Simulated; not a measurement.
```json
{"subject": "Ti2NCl2 MXene bilayer (AA) in a perpendicular field", "lattice_ang": [[3.1992, 0.0, 0.0], [-1.5996, 2.7706, -0.0], [0.0, 0.0, 31.8149]], "atoms": [["Cl", 0.3333, 0.6667, 0.2829], ["Ti", 0.6667, 0.3333, 0.3357], ["N", 0.0, 1.0, 0.3676], ["Ti", 0.3333, 0.6667, 0.3996], ["Cl", 0.6667, 0.3333, 0.4521], ["Cl", 0.3333, 0.6667, 0.5479], ["Ti", 0.6667, 0.3333, 0.6004], ["N", 1.0, 0.0, 0.6324], ["Ti", 0.3333, 0.6667, 0.6643], ["Cl", 0.6667, 0.3333, 0.7171]], "method": "plane-wave DFT, PBE-D3(BJ), built-in PAW (and 2 further levels or steps)", "program": "unnamed code", "settings_of_one_run": "cutoff 420 eV, 18×18×1 k-mesh, smearing width 0.02585 eV, 2 layers, stack Ti2NCl2 MXene bilayer (AA), PAW set soft 2", "cost": "10 runs, 8.5 min in all on 4 threads of Intel Xeon Platinum 8375C at 2.90GHz (Ice Lake), shared host (the runs of this entry)", "notes": "The program’s warnings: xc potential rough in thin density. There is no gap over 0.03 eV, with or without the field. The first relaxation ran with spin and lost its moment, and the later runs have none; other magnetic states were not tried. The MXene’s terminations sit over the metal atoms of its far layer; the site over carbon or nitrogen, which some compounds prefer, was not run.", "results": {"gap_without_field": "none", "work_function_upper_face": "4.28 eV", "equivalent_conductor_thickness_atoms_held": "15.2 Å", "equivalent_conductor_thickness_atoms_relaxed": "15.4 Å"}}
```

[Logs are printed without paths, hosts, clocks, repeated set-up lines and the standing remarks that a program may print on its own settings, such as how far it seeks lower states.]

[Hosts, paths, dates, database ids (printed as entryN), source tags and the programs' standing remarks are cut or masked in the printed files.]

[Maps of the electrostatic potential energy from the program leave out the sawtooth potential of an applied field or a dipole correction, so their vacuum need not be flat; planar profiles and work functions include it.]
